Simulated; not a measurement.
## Generalised stacking fault on (110) of a KCl-RbCl solid solution (80 atoms): cost and accuracy of settings

One fixed geometry of generalised stacking fault on (110) of a KCl-RbCl solid solution (80 atoms) is solved on a ladder of settings. A setting counts as converged where the r.m.s. difference of forces stays under 1 % of the r.m.s. force.

Method: Kohn-Sham DFT, PBE, PAW (set soft_2), plane waves.

### 1. Starting point

The cell holds 80 atoms: 13 Rb, 40 Cl and 27 K. Its edges and angles: a = 7.339 Å, b = 10.379 Å, c = 26.265 Å, α = 90.0°, β = 82.6°, γ = 90.0°. It derives from KCl and RbCl. CsCl-type KCl lattice (a = 3.6697 Å, the value set for the mixture), cell with z along [110], 2 x 2 x 5 periods; the third cell vector is tilted by 0.917 of [001] and lengthened by 0.1 Å, so the cell holds one fault; displaced by a Gaussian of 0.01 Å; 13 of 40 K sites given to Rb at random (lattice constant by Vegard's rule between KCl and RbCl).

Before any run, some limits are plain. The host structure and its lattice constant were typed by rule, without a check against the phase diagram.

### 2. Plane-wave single point

This run is the reference for what follows, at a cutoff of 420 eV.

Contents of input.yaml:

```yaml
crystal:
  lattice:
    - [7.3394, 0.0, 0.0]
    - [0.0, 10.37948, 0.0]
    - [3.36387, 0.0, 26.0487]
  atoms:
    - { symbol: Rb, position: [0.54281, 0.00092, 0.99566] }
    - { symbol: Cl, position: [0.20389, 0.00062, 0.09925] }
    - { symbol: K, position: [0.04408, 0.99894, 0.99608] }
    - { symbol: Cl, position: [0.70565, 0.9991, 0.09992] }
    - { symbol: K, position: [0.54126, 0.49869, 0.99572] }
    - { symbol: Cl, position: [0.20599, 0.49817, 0.09923] }
    - { symbol: K, position: [0.04113, 0.49943, 0.99551] }
    - { symbol: Cl, position: [0.70746, 0.49891, 0.09929] }
    - { symbol: K, position: [0.95616, 0.25071, 0.09866] }
    - { symbol: Cl, position: [0.1601, 0.24935, 0.19882] }
    - { symbol: Rb, position: [0.45457, 0.24975, 0.0991] }
    - { symbol: Cl, position: [0.66052, 0.24953, 0.19853] }
    - { symbol: K, position: [0.91082, 0.99888, 0.19899] }
    - { symbol: Cl, position: [0.114, 0.00132, 0.29812] }
    - { symbol: Rb, position: [0.40862, 0.00078, 0.19902] }
    - { symbol: Cl, position: [0.61347, 0.99887, 0.29884] }
    - { symbol: K, position: [0.95302, 0.74814, 0.09963] }
    - { symbol: Cl, position: [0.15772, 0.75033, 0.19914] }
    - { symbol: K, position: [0.45616, 0.75142, 0.09866] }
    - { symbol: Cl, position: [0.66001, 0.74958, 0.1989] }
    - { symbol: K, position: [0.90845, 0.50196, 0.19937] }
    - { symbol: Cl, position: [0.11298, 0.49997, 0.29846] }
    - { symbol: K, position: [0.40897, 0.50155, 0.19845] }
    - { symbol: Cl, position: [0.6138, 0.49973, 0.29901] }
    - { symbol: K, position: [0.86147, 0.24855, 0.29879] }
    - { symbol: Cl, position: [0.06696, 0.25023, 0.39814] }
    - { symbol: K, position: [0.3644, 0.24952, 0.29866] }
    - { symbol: Cl, position: [0.56524, 0.25172, 0.39778] }
    - { symbol: Rb, position: [0.8149, 0.99859, 0.39799] }
    - { symbol: Cl, position: [0.0216, 0.00269, 0.49788] }
    - { symbol: Rb, position: [0.31441, 0.00218, 0.39826] }
    - { symbol: Cl, position: [0.52214, 0.99894, 0.49801] }
    - { symbol: K, position: [0.86342, 0.74991, 0.29759] }
    - { symbol: Cl, position: [0.06589, 0.75149, 0.3978] }
    - { symbol: Rb, position: [0.36321, 0.75012, 0.2985] }
    - { symbol: Cl, position: [0.56776, 0.7496, 0.39834] }
    - { symbol: K, position: [0.8183, 0.50076, 0.39757] }
    - { symbol: Cl, position: [0.01926, 0.49905, 0.49769] }
    - { symbol: K, position: [0.31836, 0.49924, 0.39807] }
    - { symbol: Cl, position: [0.52111, 0.50026, 0.49752] }
    - { symbol: Rb, position: [0.77207, 0.24981, 0.49807] }
    - { symbol: Cl, position: [0.97473, 0.24918, 0.5978] }
    - { symbol: K, position: [0.27265, 0.25017, 0.49754] }
    - { symbol: Cl, position: [0.47713, 0.24835, 0.59776] }
    - { symbol: K, position: [0.72707, 0.99892, 0.59714] }
    - { symbol: Cl, position: [0.93225, 0.99979, 0.6969] }
    - { symbol: K, position: [0.22953, 0.99889, 0.59774] }
    - { symbol: Cl, position: [0.42894, 0.00089, 0.6967] }
    - { symbol: K, position: [0.77366, 0.75044, 0.49765] }
    - { symbol: Cl, position: [0.9756, 0.74896, 0.59783] }
    - { symbol: K, position: [0.27451, 0.75048, 0.49779] }
    - { symbol: Cl, position: [0.47538, 0.74877, 0.59786] }
    - { symbol: K, position: [0.72602, 0.49884, 0.59711] }
    - { symbol: Cl, position: [0.93048, 0.4991, 0.69631] }
    - { symbol: Rb, position: [0.22646, 0.49942, 0.59705] }
    - { symbol: Cl, position: [0.42972, 0.50057, 0.69699] }
    - { symbol: Rb, position: [0.68117, 0.25001, 0.69702] }
    - { symbol: Cl, position: [0.88294, 0.24898, 0.79682] }
    - { symbol: K, position: [0.18038, 0.24964, 0.69698] }
    - { symbol: Cl, position: [0.38612, 0.25107, 0.79683] }
    - { symbol: K, position: [0.63617, 0.00029, 0.79629] }
    - { symbol: Cl, position: [0.83837, 0.9996, 0.89657] }
    - { symbol: K, position: [0.13639, 0.00109, 0.79594] }
    - { symbol: Cl, position: [0.3401, 0.00119, 0.896] }
    - { symbol: Rb, position: [0.6787, 0.74889, 0.69675] }
    - { symbol: Cl, position: [0.88207, 0.74988, 0.79577] }
    - { symbol: K, position: [0.18247, 0.74961, 0.69764] }
    - { symbol: Cl, position: [0.38532, 0.74917, 0.79655] }
    - { symbol: Rb, position: [0.63396, 0.50013, 0.79658] }
    - { symbol: Cl, position: [0.84125, 0.50137, 0.89549] }
    - { symbol: Rb, position: [0.13651, 0.50019, 0.79643] }
    - { symbol: Cl, position: [0.34113, 0.49923, 0.89666] }
    - { symbol: K, position: [0.58744, 0.24854, 0.89646] }
    - { symbol: Cl, position: [0.79451, 0.24951, 0.99587] }
    - { symbol: K, position: [0.09031, 0.24925, 0.89615] }
    - { symbol: Cl, position: [0.29265, 0.2492, 0.99604] }
    - { symbol: K, position: [0.59044, 0.74971, 0.89558] }
    - { symbol: Cl, position: [0.79263, 0.74949, 0.99572] }
    - { symbol: Rb, position: [0.0908, 0.75033, 0.89632] }
    - { symbol: Cl, position: [0.29593, 0.75161, 0.99571] }
kpoints:
  mp_grid: { grid: [2, 1, 1] }
hamiltonian:
  xc: pbe
scf:
  occupations: { method: gaussian, width: 0.05 }
output:
  forces: true
  stress: true
  populations: true
  dos:
    method: { smearing: { sigma: 0.08 } }
    de: 0.1
    projected: { site_lists: { Cl: [Cl], K: [K], Rb: [Rb] } }
  eigenvalues: true
  write_density: true
  write_potential: true
  volumetric_format: npy
  elf: true
```

Launch:

```
dft run input.yaml --threads 4 --pin off --max-ram 8192MiB --backend cpu --events-out ev --progress --plain --runs-dir out
```

Numbers of over 12 decimals in the logs are rounded to 6 here.

The log of the run:

```text
Engine: dft, aarch64-unknown-linux-gnu
Pseudopotentials: kind: paw
Pseudopotential: Rb, paw, valence charge 9, recommended cutoff 420 eV (normal), Rb.paw
Pseudopotential: Cl, paw, valence charge 7, recommended cutoff 420 eV (normal), Cl.paw
Pseudopotential: K, paw, valence charge 9, recommended cutoff 420 eV (normal), K.paw
Functional definition: PBE
  parameter kappa = 0.804
  parameter beta = 0.066725
  exchange = pbe_x(kappa = kappa, mu = beta*pi^2/3)
  correlation = pbe_c(beta = beta)
Crystal: 80 atoms, lattice volume = 1984.368 Å³
Basis set: ecut = 420 eV, 38787 PW (Γ), exchange–correlation on 100×144×360 points (8 copies of the dense FFT grid, shifted against one another)
Bands: 400, of which v1, the nominal top of the filled ones, is band 320 counted from 1 (319 counted from 0)
Symmetry: 1 space group operations
Space group: P1 (ITA 1), of the structure as read, at distance tolerance 1.3e-4 Å
k-points: 2
Non-local potential: Rb, projectors of the file, l = 0: 3, l = 1: 2, l = 2: 2
Non-local potential: Cl, projectors of the file, l = 0: 2, l = 1: 2, l = 2: 2
Non-local potential: K, projectors of the file, l = 0: 3, l = 1: 2, l = 2: 2
PAW form: soft (Blöchl's): semilocal exchange-correlation on the pseudo side does not see the compensation charge
PAW one-centre angular grid: Rb, 110 points (default); XC on 64 Gauss nodes
PAW one-centre angular grid: Cl, 110 points (default); XC on 64 Gauss nodes
PAW one-centre angular grid: K, 110 points (default); XC on 64 Gauss nodes
Initial density: superposition of atomic densities (neutral atoms: chi_scale 0, normalization atom), corrected by the library's trained network
Initial wavefunctions: pseudopotential atomic-orbital guess
Functional: x = pbe(κ = 0.804, μ = 0.219515), c = pbe(β = 0.066725)
SCF iter   1: F=—  HF=-127321.724273 eV  |F-HF|=—  |Δ(HF+E_count)|=         —  Δρ=4.07e-4  dr2=5.12e-3  ethr=1.77e-3  ⟨swp⟩=13.0  Hψ=4939  notcnv=0  defer=31
preconditioner: auto → Resta (q_TF=auto, 2.259 Å⁻¹)  ε∞=2.9  [insulator: Δε(μ)=5.564 eV  Ē_g=14.337 eV  σ=0.050 eV  W_gap=1.00  n_scr=394 (ndim 8)  ℏωp=19.7 eV  f_vac=0.000  D(μ)=0.00/eV (n_scr^D=0)  ε∞_Penn≈2.9]
SCF iter   2: F=—  HF=-127321.702620 eV  |F-HF|=—  |Δ(HF+E_count)|=   2.17e-2  Δρ=1.96e-4  dr2=1.31e-3  ethr=8.00e-7  ⟨swp⟩=3.5  Hψ=1923  notcnv=0  defer=47
SCF iter   3: F=—  HF=-127321.702253 eV  |F-HF|=—  |Δ(HF+E_count)|=   3.67e-4  Δρ=7.90e-5  dr2=1.12e-4  ethr=2.05e-7  ⟨swp⟩=2.0  Hψ=1212  notcnv=0  defer=47
SCF iter   4: F=—  HF=-127321.702286 eV  |F-HF|=—  |Δ(HF+E_count)|=   3.28e-5  Δρ=2.82e-5  dr2=1.90e-5  ethr=1.75e-8  ⟨swp⟩=3.0  Hψ=1503  notcnv=0  defer=47
SCF iter   5: F=—  HF=-127321.701083 eV  |F-HF|=—  |Δ(HF+E_count)|=   1.20e-3  Δρ=4.62e-6  dr2=4.36e-7  ethr=2.98e-9  ⟨swp⟩=2.0  Hψ=1214  notcnv=0  defer=47
SCF iter   6: F=-127321.701083 eV  HF=-127321.701083 eV  |F-HF|=2.40e-9  |Δ(HF+E_count)|=   2.65e-7  Δρ=1.24e-6  dr2=3.97e-8  ethr=1.56e-11  ⟨swp⟩=17.5  Hψ=7159  notcnv=0
SCF 1 converged in 6 iterations: F = -127321.701083 eV  dr2 = 3.97e-8
  greatest PAW one-centre occupation: 0.987 electrons in one spin orbital (limit 2), on the K atom at site 12 (counted from 0), in its partial waves of l = 0
SCF converged after 6 iterations
Free energy (F): -127321.701083 eV
Harris-Foulkes:  -127321.701083 eV  (|F-HF|=2.40e-9)
Internal energy: -127321.701083 eV  (E = F + TS)
E sigma→0 (E₀):  -127321.701083 eV
Fermi energy:    6.465445 eV
--- Per-component energies (eV) ---
  E_band       = -3492.088111
  E_kinetic    = 15934.071797
  E_local      = -27104.009464  (includes V_loc(G=0)·N_el)
  E_nonlocal   = 3738.440448
  E_hartree    = 8146.216558
  E_xc         = -9708.096095
  E_vxc        = -11214.315449  (∫ρ·V_xc dr)
  E_paw        = -81519.950192  (= ΣΔE_a)
  E_vpaw       = -1138.713176  (= ΣTr[D̂ρ^β])
  E_aug_tail   = 0.003471  (compensation charges beyond the density's cutoff)
  E_ewald      = -36808.377607
  E_smearing   = -0.000000  (= −TS)
  E_closure    = -0.000000  (closes the sum)
  Σ components = -127321.701083   (vs F -127321.701083, Δ=0.00e0)
--- Forces (eV/Å), atoms counted from 1 ---
  atom   1  Rb    -0.05250658    -0.03023533     0.10255893
  atom   2  Cl    -0.15203335    -0.16193566    -0.13849606
  atom   3  K     -0.06655106     0.01500622     0.05143332
  atom   4  Cl     0.30751574    -0.12092076    -0.06790686
  atom   5  K     -0.01107096     0.03251666     0.04200456
  atom   6  Cl    -0.04675585     0.20185537    -0.08044392
  atom   7  K     -0.01705070     0.01004968     0.06557630
  atom   8  Cl     0.08798744     0.15899776    -0.07883705
  atom   9  K      0.03662589    -0.02573202     0.01011611
  atom  10  Cl    -0.19258748     0.17248119     0.12950782
  atom  11  Rb     0.14420247     0.00448347    -0.04435950
  atom  12  Cl     0.17850959     0.14902663     0.15398959
  atom  13  K     -0.02884443     0.04636432    -0.01995008
  atom  14  Cl    -0.19961515     0.09191064    -0.08361519
[...]
atom  79  Rb    -0.02325450     0.02203884    -0.01023655
  atom  80  Cl    -0.09655489    -0.18698714     0.17838496
  max |Σ_I F_I| component: 2.47e-5 eV/Å
--- Stress (GPa, compression-positive) ---
        4.978104       0.007805       0.113272
        0.007805       4.858108      -0.000450
        0.113272      -0.000450       4.802764
  P = ⅓ Tr σ = 4.8797 GPa (48.797 kbar)
--- Band table (eV) ---
  k-point 0: bands = ["-24.1887", "-24.1754", "-24.1702", "-24.1673", [... 384 levels ...], "12.1466", "12.1522", "12.1599", "12.1626", "12.1717", "12.2088", "12.2154", "12.2572", "12.2605", "12.2805", "12.2875", "12.2925"]
  k-point 1: bands = ["-24.1825", "-24.1696", "-24.1690", "-24.1660", [... 384 levels ...], "12.0843", "12.1069", "12.1215", "12.1511", "12.1844", "12.2254", "12.2371", "12.2434", "12.2805", "12.3043", "12.3208", "12.3420"]
--- Löwdin populations: 80 sites ---
  site symbol       q [e]
     0     Rb      8.1996
     1     Cl      7.6991
     2      K      8.2497
[...]
79     Cl      7.6992
  spilling = 0.004340 (of n_electrons = 640.000000)
```

Wall time 69 s (4 threads of Arm Neoverse V2, shared host); peak memory 6.6 GiB; 4.5 min of CPU time.

In the SCF lines HF is the Harris–Foulkes energy and dr2 the Hartree energy of the density residual, in eV; the loop may stop once dr2 is under the threshold and the program's other checks hold. Hψ counts applications of the Hamiltonian.

The run gave:

```yaml
free_energy: -127321.7011 eV
free_energy_per_atom: -1591.5213 eV/atom
scf_cycles: 6
pressure: 4.88 GPa
r_m_s_force_component: 0.1033 eV/Å
longest_force: 0.3607 eV/Å
fermi_energy: 6.465 eV
spacing_of_highest_filled_and_lowest_empty_level: 5.579 eV
spilling_of_the_projection: 0.00434
```

The r.m.s. force component of 0.10 eV/Å and the pressure of 4.9 GPa set the scale for the differences below.

### 3. Accuracy high

The program's preset is set to high. The cutoff stays at 420 eV, so this doesn't test the plane-wave basis.

input.yaml, the sections that differ from step 2:

```yaml
output:
  forces: true
  stress: true
  populations: intrinsic
  dos:
    method: { smearing: { sigma: 0.15 } }
    de: 0.1
    projected: { site_lists: { Cl: [Cl], K: [K], Rb: [Rb] } }
  eigenvalues: true
accuracy: high
# crystal, kpoints, hamiltonian, scf: as in step 2
```

The log of the run:

```text
[...]
Crystal: 80 atoms, lattice volume = 1984.368 Å³
Basis set: ecut = 420 eV, 38787 PW (Γ), exchange–correlation on 120×160×400 points (8 copies of the dense FFT grid, shifted against one another)
Bands: 400, of which v1, the nominal top of the filled ones, is band 320 counted from 1 (319 counted from 0)
Symmetry: 1 space group operations
[...]
k-points: 2
[...]
SCF iter   1: F=—  HF=-127321.724353 eV  |F-HF|=—  |Δ(HF+E_count)|=         —  Δρ=4.07e-4  dr2=5.12e-3  ethr=1.77e-3  ⟨swp⟩=13.0  Hψ=4939  notcnv=0  defer=31
[...]
SCF iter   8: F=-127321.701083 eV  HF=-127321.701083 eV  |F-HF|=2.91e-11  |Δ(HF+E_count)|=  8.44e-10  Δρ=7.73e-8  dr2=1.25e-10  ethr=1.00e-12  ⟨swp⟩=3.5  Hψ=2101  notcnv=0
SCF 1 converged in 8 iterations: F = -127321.701083 eV  dr2 = 1.25e-10
[...]
SCF converged after 8 iterations
Free energy (F): -127321.701083 eV
[...]
Internal energy: -127321.701083 eV  (E = F + TS)
E sigma→0 (E₀):  -127321.701083 eV
Fermi energy:    6.465466 eV
[...]
--- Forces (eV/Å), atoms counted from 1 ---
  atom   1  Rb    -0.05252132    -0.03023310     0.10256798
  atom   2  Cl    -0.15202917    -0.16193187    -0.13848498
  atom   3  K     -0.06653580     0.01500860     0.05145380
  atom   4  Cl     0.30751247    -0.12092208    -0.06790711
  atom   5  K     -0.01106326     0.03252858     0.04202265
  atom   6  Cl    -0.04675050     0.20184536    -0.08043695
  atom   7  K     -0.01705564     0.01005702     0.06560114
  atom   8  Cl     0.08798224     0.15899400    -0.07882520
  atom   9  K      0.03662663    -0.02573028     0.01011407
  atom  10  Cl    -0.19257744     0.17248137     0.12948974
  atom  11  Rb     0.14420442     0.00447678    -0.04436682
  atom  12  Cl     0.17850040     0.14903489     0.15397867
  atom  13  K     -0.02885666     0.04638276    -0.01994243
  atom  14  Cl    -0.19960636     0.09189872    -0.08363051
[...]
atom  79  Rb    -0.02325558     0.02203843    -0.01024371
  atom  80  Cl    -0.09655164    -0.18698681     0.17838270
  max |Σ_I F_I| component: 1.88e-6 eV/Å
--- Stress (GPa, compression-positive) ---
        4.978131       0.007805       0.113273
        0.007805       4.858124      -0.000451
        0.113273      -0.000451       4.802778
  P = ⅓ Tr σ = 4.8797 GPa (48.797 kbar)
--- Band table (eV) ---
[...]
--- intrinsic populations: 80 sites ---
  site symbol       q [e]
     0     Rb      8.1994
     1     Cl      7.7730
     2      K      8.2413
[...]
79     Cl      7.7725
  spilling = -0.000000 (of n_electrons = 640.000000)
```

Run time: 70 s. Hardware: 4 threads; peak memory 6.9 GiB; 4.6 min of CPU time.

Forces differ from the reference by 0.008 meV/Å r.m.s., 0.0078 % of their size, well within a tolerance of 1 %.

### 4. Support functions low

The cell is solved in localised support functions. The level low gives here a grid of 30×48×108 points and a radius of 4.36 Å.

This step: Kohn-Sham DFT, PBE, PAW (set soft_2), localised support functions (low).

input.yaml, the sections that differ from step 3:

```yaml
scf:
  occupations: { method: gaussian, width: 0.05 }
  eigensolver: { kind: { support_functions: { accuracy: low } } }
  mixing: { beta: 0.2 }
  max_iter: 150
output:
  forces: true
  stress: true
  eigenvalues: true
# crystal, kpoints, hamiltonian: as in step 3
# accuracy: removed
```

The log of the run:

```text
Warning: scf.eigensolver.kind.support_functions: disabling space-group detection — the functions' gradient is summed over unrotated k-points, so no spatial operation reduces the k-mesh or symmetrises the density; time reversal is kept, so that k and −k are solved as one point where they differ and the mesh holds both, and exact exchange and, on two spinor components, a DFT+U term hold to it where the run has them: [...]
settings of this run that can trade accuracy for cost: scf.eigensolver.kind.support_functions; scf.eigensolver.kind.support_functions.accuracy: low [...]
[...]
Crystal: 80 atoms, lattice volume = 1984.368 Å³
Basis set: ecut = 420 eV, 38787 PW (Γ), exchange–correlation on 100×144×360 points (8 copies of the dense FFT grid, shifted against one another)
Bands: 384, of which v1, the nominal top of the filled ones, is band 320 counted from 1 (319 counted from 0)
Symmetry: 1 space group operations
k-points: 2
[...]
Eigensolver: Support functions (low, 30×48×108 points, laid for a spacing of at most 0.246777 Å, radius 4.355940 Å, 3 species' potentials softened for the grid, 3 wholly corrected for its errors in the mean over positions, 3 with the egg-box correction, energy correction by stochastic trace)
[...]
SCF iter   1: F=—  HF=-127327.557063 eV  |F-HF|=—  |Δ(HF+E_count)|=         —  Δρ=3.80e-2  dr2=4.70e1  ethr=1.00e-1
[...]
SCF iter  13: F=—  HF=-127321.708254 eV  |F-HF|=—  |Δ(HF+E_count)|=   9.30e-4  Δρ=5.69e-5  dr2=3.97e-5  ethr=8.35e-9  κ⁻¹=3.0e-7(r=7)
SCF iter  14: F=-127321.709009 eV  HF=-127321.709016 eV  |F-HF|=7.20e-6  |Δ(HF+E_count)|=   7.62e-4  Δρ=2.25e-5  dr2=1.14e-5  ethr=6.20e-9
SCF 1 converged in 14 iterations: F = -127321.719931 eV  dr2 = 1.14e-5
[...]
SCF converged after 14 iterations
Stability not checked: this state was not tested for a lower state beside it, because the mixer in use, unlike msr1, does not test its closes by its own steps (another_mixer; see scf.mixing.algorithm and scf.lower_state_search)
Free energy (F): -127321.719931 eV
[...]
Internal energy: -127321.719931 eV  (E = F + TS)
E sigma→0 (E₀):  -127321.719931 eV
Fermi energy:    6.465699 eV
[...]
Σ components = -127321.719931   (vs F -127321.719931, Δ=0.00e0)
--- Forces (eV/Å), atoms counted from 1 ---
  atom   1  Rb    -0.05234397    -0.03028473     0.10258386
  atom   2  Cl    -0.15202233    -0.16193785    -0.13851378
  atom   3  K     -0.06583175     0.01511689     0.05123699
  atom   4  Cl     0.30790415    -0.12102263    -0.06786818
[...]
atom  80  Cl    -0.09650402    -0.18695213     0.17850340
  max |Σ_I F_I| component: 1.10e-3 eV/Å
--- Stress (GPa, compression-positive) ---
        4.993548       0.007832       0.116771
        0.007832       4.859838      -0.000433
        0.116771      -0.000433       4.818480
  P = ⅓ Tr σ = 4.8906 GPa (48.906 kbar)
--- Band table (eV) ---
[...]
```

Wall time 2 min (4 threads); peak memory 2.4 GiB.

The program notes that the band table was not solved further than the SCF left it and it switched symmetry off.

Keys that differ from the reference: support_functions.accuracy = "low", scf.max_iter = 150 and scf.mixing.beta = 0.2.

Forces differ from the reference by 0.20 meV/Å r.m.s., 0.19 % of their size, well within a tolerance of 1 %; the energy by -0.24 meV/atom. It took 2 min and 14 cycles; the reference's time can't be set against it, since the two runs asked for unlike analyses.

(Continued in part 2 of 2.)

[Logs are printed without paths, hosts, clocks, repeated set-up lines and the standing remarks that a program may print on its own settings, such as how far it seeks lower states.]

[Hosts, paths, dates, database ids (printed as entryN), source tags and the programs' standing remarks are cut or masked in the printed files.]
